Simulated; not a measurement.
# Scatterers in a Ga chain started as a zigzag, part 2 of 3

Wanted: T(E), conductance and thermopower of the chain with each of a few defects.

DFT PBE, plane waves, PAW; relaxation of a chain's period (the session's first sound run).

So far. Step 2 (Relaxation of atoms and period): The cell's length comes to 2.429 Å with no moment. That is -41 % against the start, more than a small adjustment.

## 3. Bands of the perfect wire

This step: DFT PBE, plane waves, PAW; channels and complex bands of a perfect chain.

At the relaxed period the Bloch states of the perfect chain are found at each energy: those that move forward count the open channels, and those that decay describe how a disturbance dies away inside the wire itself. An energy step of 0.035 eV is under the 0.039 eV that the program asks for its thermal average at 300 K.

Contents of input.yaml:

```yaml
crystal:
  lattice:
    - [9.0, 0.0, 0.0]
    - [0.0, 7.5, 0.0]
    - [0.0, 0.0, 2.4289299336]
  atoms:
    - { symbol: Ga, position: [0.362015074, 0.5, 0.0] }
    - { symbol: Ga, position: [0.637984926, 0.5, 0.5] }
kpoints:
  mp_grid: { grid: [1, 1, 33] }
scf:
  occupations: { method: fermi_dirac, width: 0.05 }
hamiltonian:
  xc: pbe
output:
  transmission:
    e_range: [-2, 2]
    de: 0.035
    kmesh: [1, 1]
    reduced_basis: true
    leads: [[0, 0]]
```

Command:

```
dft run input.yaml --threads 4 --pin off --max-ram 8192MiB --backend cpu --events-out ev --progress --plain --runs-dir out
```

Numbers of over 12 decimals in the logs are rounded to 6 here.

Log:

```text
[...]
Crystal: 2 atoms, lattice volume = 163.953 Å³
Basis set: ecut = 420 eV, 3183 PW (Γ)
Bands: 17, of which v1, the nominal top of the filled ones, is band 13 counted from 1 (12 counted from 0)
Symmetry: 8 space group operations
[...]
k-points: 17 of 33
[...]
SCF iter   1: F=—  HF=-7564.664244 eV  |F-HF|=—  |Δ(HF+E_count)|=         —  Δρ=2.03e-3  dr2=9.82e-3  ethr=1.77e-3  ⟨swp⟩=6.0  Hψ=1406  notcnv=0
[...]
SCF iter   7: F=-7564.665025 eV  HF=-7564.665025 eV  |F-HF|=1.19e-8  |Δ(HF+E_count)|=   2.10e-6  Δρ=1.69e-6  dr2=8.62e-9  ethr=3.85e-10  ⟨swp⟩=5.7  Hψ=931  notcnv=0
SCF 1 converged in 7 iterations: F = -7564.665025 eV  dr2 = 8.62e-9
[...]
transmission: 3 of 18 steps passed
transmission: 6 of 18 steps passed
[...]
transmission: 18 of 18 steps passed
SCF converged after 7 iterations
Free energy (F): -7564.665025 eV
[...]
Internal energy: -7564.650461 eV  (E = F + TS)
E sigma→0 (E₀):  -7564.657743 eV
Entropy (-TS):   -0.014564 eV (-7.282 meV/atom)
Fermi energy:    -1.033264 eV
[...]
--- Band table (eV; the first three rows and the last of 17) ---
  k-point 0: bands = [... 9 lower, -15.5608, -10.0091, -7.1138, -2.3083, -2.2614, 0.0252, 2.0740, 2.8353]
  k-point 1: bands = [... 9 lower, -15.5651, -9.9869, -7.0925, -2.2817, -2.2356, 0.0506, 2.0969, 2.8578]
  k-point 2: bands = [... 9 lower, -15.5777, -9.9201, -7.0286, -2.2022, -2.1585, 0.1267, 2.1656, 2.9253]
  k-point 16: bands = [... 9 lower, -15.4597, -3.9269, -3.1605, -1.0677, -0.3231, 3.6429, 3.9430, 4.1427]
--- Transmission ---
  basis      : 595 plane waves across, 3 finite elements along
  points     : 1, standing for a mesh of 1 x 1
  filling    : by the input's occupations and mesh, since the crystals that have channels conduct as metals do. If one of these is a semiconductor, that mesh has misplaced its level
  energies   : 115 from -2.000000 to 1.990000 eV about the Fermi level, 0.035000 eV apart; the leads are filled to 0.000000 eV, and channels, transmission and decay are at -0.005000 eV
  crystal 0  : Ga2, at the sites [0, 0], period 2.4289 Å: whole cells are its period
    offset         : up to 0.0000 Å between an atom of the period and one for which it stands
    filled         : 42.7 meV under the level at which it is neutral
    channels       : 4.000000e0 a spin
    conductance    : 4.5915e14 S/m² at 300 K; may be off by some 0.0 % by where its bands' edges are placed, 0.0 % from the distance to neutral
```

It took 25 s on 4 threads of Intel Xeon Platinum 8259CL at 2.50GHz (Skylake/Cascade Lake), shared host; peak memory 0.71 GiB; 86 s of CPU time.

Numbers from this step:

```
energy at zero smearing                                  : -7564.6577 eV
channels at the energy nearest the Fermi level, one spin : 4
conductance of the lead as this run defines it           : 4.000 G₀
band gap                                                 : 0 eV
```

The open channels of the lead, one spin by energy, zero at the Fermi level:

```csv
energy (eV),"open channels of the lead, one spin"
-2.00,2
-1.90,2
-1.79,2
-1.69,2
-1.58,2
-1.48,2
-1.37,0
-1.23,1
-1.12,2
-1.02,2
-0.92,2
-0.81,2
-0.70,2
-0.60,2
-0.49,4
-0.39,4
-0.28,4
-0.18,4
-0.07,4
-0.01,4
0.07,4
0.17,4
0.28,4
0.38,4
0.48,4
0.59,4
0.69,4
0.80,4
0.91,4
1.01,4
1.11,5
1.22,5
1.36,5
1.47,5
1.57,5
1.68,5
1.78,5
1.89,5
1.99,5
```

The slowest values at each energy, most degenerate partners merged, listed up to 1.5 1/Å. The Im kz of the slowest decaying states by energy, zero at the Fermi level:

```csv
energy (eV),decay 1 (Å⁻¹),decay 2 (Å⁻¹),decay 3 (Å⁻¹),decay 4 (Å⁻¹)
-2.000,0.407,0.426,0.834,1.17
-1.790,0.344,0.364,0.807,1.15
-1.615,0.280,0.303,0.784,1.13
-1.405,0.0232,0.173,0.205,0.754
-1.195,0.0418,0.723,1.07,1.14
-0.985,0.0454,0.690,1.05,1.12
-0.810,0.0408,0.660,1.03,1.10
-0.600,0.0208,0.624,0.997,1.07
-0.390,0.584,0.969,1.05,1.12
-0.215,0.548,0.944,1.03,1.10
-0.005,0.502,0.914,1.00,1.08
0.205,0.451,0.882,0.978,1.05
0.415,0.392,0.850,0.951,1.02
0.590,0.335,0.822,0.928,1.00
0.800,0.249,0.786,0.899,0.975
1.010,0.108,0.750,0.869,0.947
1.185,0.718,0.842,0.922,1.02
1.395,0.677,0.810,0.893,0.995
1.605,0.635,0.775,0.862,0.967
1.815,0.589,0.739,0.830,0.938
```

By hand: the program gives 4.5915 × 10^14 S/m² over the cell's cross-section of 67.50 Å² = 6.750 × 10^-19 m², so one cell conducts 3.099 × 10^-4 S. Divided by G0 = 2e²/h = 7.748 × 10^-5 S this is 4.00 G0, a resistance of 3.23 kΩ.

At the computed energy nearest the Fermi level there are 4 channels a spin, and the thermal average gives 4.00 G₀.

## 4. Relaxation of the scattering region

This step: DFT PBE, plane waves, PAW; relaxation of a junction in a chain, ends held.

System of this step: Ga chain started as a zigzag, Cl placed at the side, top site. The cell holds 17 atoms: 16 Ga and 1 Cl. Cell: a = 9.000 Å, b = 7.500 Å, c = 19.431 Å, α = 90.0°, β = 90.0°, γ = 90.0°. Regions: held atoms, 12 atoms (12 Ga); free atoms, 5 atoms (4 Ga and 1 Cl). Vacuum lies along a and b. The structure's axis is c.

5 atoms at the defect are free to relax, while 12 stay where the perfect chain has them, so that the ends still repeat as a lead.

Contents of input.yaml:

```yaml
crystal:
  lattice:
    - [9.0, 0.0, 0.0]
    - [0.0, 7.5, 0.0]
    - [0.0, 0.0, 19.4314394685]
  atoms:
    - { symbol: Ga, position: [0.362015074, 0.5, 0.0] }
    - { symbol: Ga, position: [0.637984926, 0.5, 0.0625] }
    - { symbol: Ga, position: [0.362015074, 0.5, 0.125] }
    - { symbol: Ga, position: [0.637984926, 0.5, 0.1875] }
    - { symbol: Ga, position: [0.362015074, 0.5, 0.25] }
    - { symbol: Ga, position: [0.637984926, 0.5, 0.3125] }
    - { symbol: Ga, position: [0.362015074, 0.5, 0.375] }
    - { symbol: Ga, position: [0.637984926, 0.5, 0.4375] }
    - { symbol: Ga, position: [0.362015074, 0.5, 0.5] }
    - { symbol: Ga, position: [0.637984926, 0.5, 0.5625] }
    - { symbol: Ga, position: [0.362015074, 0.5, 0.625] }
    - { symbol: Ga, position: [0.637984926, 0.5, 0.6875] }
    - { symbol: Ga, position: [0.362015074, 0.5, 0.75] }
    - { symbol: Ga, position: [0.637984926, 0.5, 0.8125] }
    - { symbol: Ga, position: [0.362015074, 0.5, 0.875] }
    - { symbol: Ga, position: [0.637984926, 0.5, 0.9375] }
    - { symbol: Cl, position: [0.362015074, 0.789706667, 0.5] }
kpoints:
  mp_grid: { grid: [1, 1, 4] }
scf:
  occupations: { method: fermi_dirac, width: 0.05 }
hamiltonian:
  xc: pbe
relax:
  constraints: [{ sites: [0, 1, 2, 3, 4, 5, 10, 11, 12, 13, 14, 15] }]
  f_tol: 0.03
  max_steps: 40
```

Log:

```text
Warning: crystal.symmetry: narrowed to the stabiliser of the relax constraints — unitary ops 2 → 1; lowered at sites 6, 10 (the operations that carried what is held of a site onto what its image site leaves free; the constrained walk keeps no symmetry that its constraints do not admit)
[...]
Crystal: 17 atoms, lattice volume = 1311.622 Å³
Basis set: ecut = 420 eV, 25599 PW (Γ), exchange–correlation on 128×108×270 points (8 copies of the dense FFT grid, shifted against one another)
Bands: 129, of which v1, the nominal top of the filled ones, is band 108 counted from 1 (107 counted from 0)
Symmetry: 1 space group operations
k-points: 3 of 4 (time reversal used)
[...]
SCF iter   1: F=—  HF=-61598.328534 eV  |F-HF|=—  |Δ(HF+E_count)|=         —  Δρ=2.50e-3  dr2=2.08e-1  ethr=1.77e-3  ⟨swp⟩=6.0  Hψ=1290  notcnv=0  defer=10
[...]
SCF iter   6: F=-61598.309950 eV  HF=-61598.309951 eV  |F-HF|=1.39e-6  |Δ(HF+E_count)|=   9.98e-6  Δρ=1.47e-5  dr2=4.07e-6  ethr=1.05e-8  ⟨swp⟩=4.3  Hψ=1379  notcnv=0
SCF 1 converged in 6 iterations: F = -61598.309950 eV  dr2 = 4.07e-6
[...]
relax step   1: F+E_penalty+E_count = -61598.30994982 eV  Δ(F+E_penalty+E_count) = +0.000e0 eV  max|allowed force component| = 1.848e0 eV/Å  Δτ_max = 0.0000 Å  (6 SCF iters, dr2 threshold 2.25e-5 eV, accepted)
[...]
SCF iter   5: F=-61598.524237 eV  HF=-61598.524238 eV  |F-HF|=1.06e-6  |Δ(HF+E_count)|=   3.75e-6  Δρ=2.27e-5  dr2=6.53e-6  ethr=4.65e-8  ⟨swp⟩=3.0  Hψ=1413  notcnv=0
SCF 2 converged in 5 iterations: F = -61598.524237 eV  dr2 = 6.53e-6
relax step   2: F+E_penalty+E_count = -61598.52423728 eV  Δ(F+E_penalty+E_count) = -2.143e-1 eV  max|allowed force component| = 6.018e-1 eV/Å  Δτ_max = 0.1954 Å  (5 SCF iters, dr2 threshold 1.00e-4 eV, accepted)
SCF iter   1: F=—  HF=-61598.607917 eV  |F-HF|=—  |Δ(HF+E_count)|=         —  Δρ=2.57e-3  dr2=8.58e-2  ethr=5.54e-4  ⟨swp⟩=4.3  Hψ=1036  notcnv=0  defer=21
[...]
SCF iter   5: F=-61598.590383 eV  HF=-61598.590383 eV  |F-HF|=1.09e-7  |Δ(HF+E_count)|=   7.87e-6  Δρ=2.15e-5  dr2=5.63e-6  ethr=1.05e-8  ⟨swp⟩=5.0  Hψ=1376  notcnv=0
SCF 3 converged in 5 iterations: F = -61598.590383 eV  dr2 = 5.63e-6
relax step   3: F+E_penalty+E_count = -61598.59038321 eV  Δ(F+E_penalty+E_count) = -6.615e-2 eV  max|allowed force component| = 1.518e-1 eV/Å  Δτ_max = 0.1926 Å  (5 SCF iters, dr2 threshold 2.26e-5 eV, accepted)
[... from here on, the SCF cycles and remarks between the steps are left out ...]
relax step   4: F+E_penalty+E_count = -61598.63555655 eV  Δ(F+E_penalty+E_count) = -4.517e-2 eV  max|allowed force component| = 2.024e-1 eV/Å  Δτ_max = 0.2000 Å  (7 SCF iters, dr2 threshold 1.47e-6 eV, accepted)
relax step   5: F+E_penalty+E_count = -61598.67312675 eV  Δ(F+E_penalty+E_count) = -3.757e-2 eV  max|allowed force component| = 1.410e-1 eV/Å  Δτ_max = 0.1968 Å  (7 SCF iters, dr2 threshold 2.61e-6 eV, accepted)
relax step   6: F+E_penalty+E_count = -61598.71973823 eV  Δ(F+E_penalty+E_count) = -4.661e-2 eV  max|allowed force component| = 2.200e-1 eV/Å  Δτ_max = 0.1949 Å  (6 SCF iters, dr2 threshold 9.66e-6 eV, accepted)
relax step   7: F+E_penalty+E_count = -61598.80481268 eV  Δ(F+E_penalty+E_count) = -8.507e-2 eV  max|allowed force component| = 2.036e-1 eV/Å  Δτ_max = 0.2000 Å  (6 SCF iters, dr2 threshold 2.35e-5 eV, accepted)
relax step   8: F+E_penalty+E_count = -61598.87954748 eV  Δ(F+E_penalty+E_count) = -7.473e-2 eV  max|allowed force component| = 2.119e-1 eV/Å  Δτ_max = 0.1925 Å  (5 SCF iters, dr2 threshold 3.55e-5 eV, accepted)
relax step   9: F+E_penalty+E_count = -61598.96508883 eV  Δ(F+E_penalty+E_count) = -8.554e-2 eV  max|allowed force component| = 2.728e-1 eV/Å  Δτ_max = 0.1954 Å  (5 SCF iters, dr2 threshold 3.85e-5 eV, accepted)
relax step  10: F+E_penalty+E_count = -61599.02019613 eV  Δ(F+E_penalty+E_count) = -5.511e-2 eV  max|allowed force component| = 1.320e-1 eV/Å  Δτ_max = 0.1943 Å  (4 SCF iters, dr2 threshold 7.44e-5 eV, accepted)
relax step  11: F+E_penalty+E_count = -61599.05099069 eV  Δ(F+E_penalty+E_count) = -3.079e-2 eV  max|allowed force component| = 5.888e-2 eV/Å  Δτ_max = 0.1954 Å  (6 SCF iters, dr2 threshold 4.08e-6 eV, accepted)
relax step  12: F+E_penalty+E_count = -61599.06130262 eV  Δ(F+E_penalty+E_count) = -1.031e-2 eV  max|allowed force component| = 7.032e-2 eV/Å  Δτ_max = 0.1320 Å  (7 SCF iters, accepted)
relax step  13: F+E_penalty+E_count = -61599.06768074 eV  Δ(F+E_penalty+E_count) = -6.378e-3 eV  max|allowed force component| = 4.164e-2 eV/Å  Δτ_max = 0.2000 Å  (6 SCF iters, dr2 threshold 9.84e-7 eV, accepted)
relax step  14: F+E_penalty+E_count = -61599.07281416 eV  Δ(F+E_penalty+E_count) = -5.133e-3 eV  max|allowed force component| = 4.426e-2 eV/Å  Δτ_max = 0.1951 Å  (7 SCF iters, accepted)
relax step  15: F+E_penalty+E_count = -61599.07500437 eV  Δ(F+E_penalty+E_count) = -2.190e-3 eV  max|allowed force component| = 2.273e-2 eV/Å  Δτ_max = 0.1232 Å  (6 SCF iters, accepted)
SCF iter   1: F=—  HF=-61599.076213 eV  |F-HF|=—  |Δ(HF+E_count)|=         —  Δρ=4.88e-4  dr2=2.95e-3  ethr=1.97e-5  ⟨swp⟩=3.7  Hψ=876  notcnv=0  defer=27
[...]
SCF iter   6: F=-61599.075813 eV  HF=-61599.075813 eV  |F-HF|=1.85e-8  |Δ(HF+E_count)|=   1.81e-7  Δρ=2.03e-6  dr2=5.73e-8  ethr=4.65e-11  ⟨swp⟩=4.0  Hψ=1368  notcnv=0
SCF 16 converged in 6 iterations: F = -61599.075813 eV  dr2 = 5.73e-8
relax step  16: F+E_penalty+E_count = -61599.07581299 eV  Δ(F+E_penalty+E_count) = -8.086e-4 eV  max|allowed force component| = 1.175e-2 eV/Å  Δτ_max = 0.0479 Å  (6 SCF iters, accepted)
SCF converged after 6 iterations
Free energy (F): -61599.075813 eV
[...]
Internal energy: -61599.036497 eV  (E = F + TS)
E sigma→0 (E₀):  -61599.056155 eV
Entropy (-TS):   -0.039316 eV (-2.313 meV/atom)
Fermi energy:    -0.965593 eV
[...]
--- Forces (eV/Å), atoms counted from 1 ---
  atom   1  Ga     0.02369710     0.00348524    -0.02722429
  atom   2  Ga    -0.05412148     0.07699117    -0.16603676
  atom   3  Ga    -0.08671200     0.02855001    -0.10081711
  atom   4  Ga    -0.00519420     0.03146543     0.06225688
  atom   5  Ga    -0.02837030     0.01733244     0.24370461
  atom   6  Ga     0.15918442    -0.13332494     0.37802744
  atom   7  Ga    -0.00601586    -0.00323114     0.00971150
  atom   8  Ga     0.00240379     0.00461379    -0.00222183
  atom   9  Ga     0.00712978     0.01174788    -0.00817860
  atom  10  Ga    -0.00159838     0.00032821     0.00503323
  atom  11  Ga    -0.00509294     0.00248734    -0.37104598
  atom  12  Ga     0.16632471     0.12494895    -0.38847175
  atom  13  Ga    -0.01628797    -0.01175224     0.12477661
  atom  14  Ga     0.00866488    -0.04308853    -0.06412160
  atom  15  Ga    -0.08639585    -0.03353772     0.12978465
  atom  16  Ga    -0.07579493    -0.06946474     0.17119272
  atom  17  Cl    -0.00186791    -0.00762056     0.00364870
  max |Σ_I F_I| component: 6.94e-5 eV/Å
--- Relaxed structure (16 steps of the walk, 16 accepted, 0 SCFs on fresh bases) ---
  F+E_penalty+E_count = -61599.07581299 eV   max|allowed force component| = 1.175e-2 eV/Å
  atoms:
    - { symbol: Ga, position: [0.362015074, 0.500000, 0.0] }
    - { symbol: Ga, position: [0.637984926, 0.500000, 0.062500] }
    - { symbol: Ga, position: [0.362015074, 0.500000, 0.125000] }
    - { symbol: Ga, position: [0.637984926, 0.500000, 0.187500] }
    - { symbol: Ga, position: [0.362015074, 0.500000, 0.250000] }
    - { symbol: Ga, position: [0.637984926, 0.500000, 0.312500] }
    - { symbol: Ga, position: [0.367502, 0.517968, 0.379492] }
    - { symbol: Ga, position: [0.625630, 0.604660, 0.440882] }
    - { symbol: Ga, position: [0.224001, 0.558350, 0.502093] }
    - { symbol: Ga, position: [0.611189, 0.418304, 0.557909] }
    - { symbol: Ga, position: [0.362015074, 0.500000, 0.625000] }
    - { symbol: Ga, position: [0.637984926, 0.500000, 0.687500] }
    - { symbol: Ga, position: [0.362015074, 0.500000, 0.750000] }
    - { symbol: Ga, position: [0.637984926, 0.500000, 0.812500] }
    - { symbol: Ga, position: [0.362015074, 0.500000, 0.875000] }
    - { symbol: Ga, position: [0.637984926, 0.500000, 0.937500] }
    - { symbol: Cl, position: [0.233509, 0.864855, 0.502498] }
```

Wall time 2.3 min (4 threads); peak memory 2.1 GiB.

This run has no spin polarisation although its electron count is odd.

Relaxation path:

```csv
step,energy less that of the first step (eV),largest force component (eV/Å)
1,0.0000,1.8478
2,-0.2143,0.6018
3,-0.2804,0.1518
4,-0.3256,0.2024
5,-0.3632,0.1410
6,-0.4098,0.2200
7,-0.4949,0.2036
8,-0.5696,0.2119
9,-0.6551,0.2728
10,-0.7102,0.1320
11,-0.7410,0.0589
12,-0.7514,0.0703
13,-0.7577,0.0416
14,-0.7629,0.0443
15,-0.7651,0.0227
16,-0.7659,0.0117
```

The atoms that moved most (Å):

```csv
atom,dx,dy,dz,length
Ga9,-1.242,0.438,0.041,1.318
Cl17,-1.157,0.564,0.049,1.287
Ga8,-0.111,0.785,0.066,0.796
Ga10,-0.241,-0.613,-0.089,0.664
Ga7,0.049,0.135,0.087,0.168
```

Final coordinates:

```cif
data_structure
_symmetry_space_group_name_H-M 'P 1'
_symmetry_Int_Tables_number 1
_cell_length_a 9.0000
_cell_length_b 7.5000
_cell_length_c 19.4314
_cell_angle_alpha 90.000
_cell_angle_beta 90.000
_cell_angle_gamma 90.000
_cell_volume 1311.62
loop_
_atom_site_label
_atom_site_type_symbol
_atom_site_fract_x
_atom_site_fract_y
_atom_site_fract_z
_atom_site_occupancy
Ga1 Ga 0.36202 0.50000 0.00000 1
Ga2 Ga 0.63798 0.50000 0.06250 1
Ga3 Ga 0.36202 0.50000 0.12500 1
Ga4 Ga 0.63798 0.50000 0.18750 1
Ga5 Ga 0.36202 0.50000 0.25000 1
Ga6 Ga 0.63798 0.50000 0.31250 1
Ga7 Ga 0.36750 0.51797 0.37949 1
Ga8 Ga 0.62563 0.60466 0.44088 1
Ga9 Ga 0.22400 0.55835 0.50209 1
Ga10 Ga 0.61119 0.41830 0.55791 1
Ga11 Ga 0.36202 0.50000 0.62500 1
Ga12 Ga 0.63798 0.50000 0.68750 1
Ga13 Ga 0.36202 0.50000 0.75000 1
Ga14 Ga 0.63798 0.50000 0.81250 1
Ga15 Ga 0.36202 0.50000 0.87500 1
Ga16 Ga 0.63798 0.50000 0.93750 1
Cl17 Cl 0.23351 0.86485 0.50250 1
```

Numbers from this step:

- energy at zero smearing: -61599.0562 eV

The largest force component on a free atom ends at 0.012 eV/Å, under the limit of 0.03. Cl ends nearest to Ga at 2.30 Å. 3 atoms of the wire itself, hydrogen apart, moved by over 0.45 Å, up to 1.32 Å.

[end of part 2 of 3]

[Logs are printed without paths, hosts, clocks, repeated set-up lines and the standing remarks that a program may print on its own settings, such as how far it seeks lower states.]

[Hosts, paths, dates, database ids (printed as entryN), source tags and the programs' standing remarks are cut or masked in the printed files.]
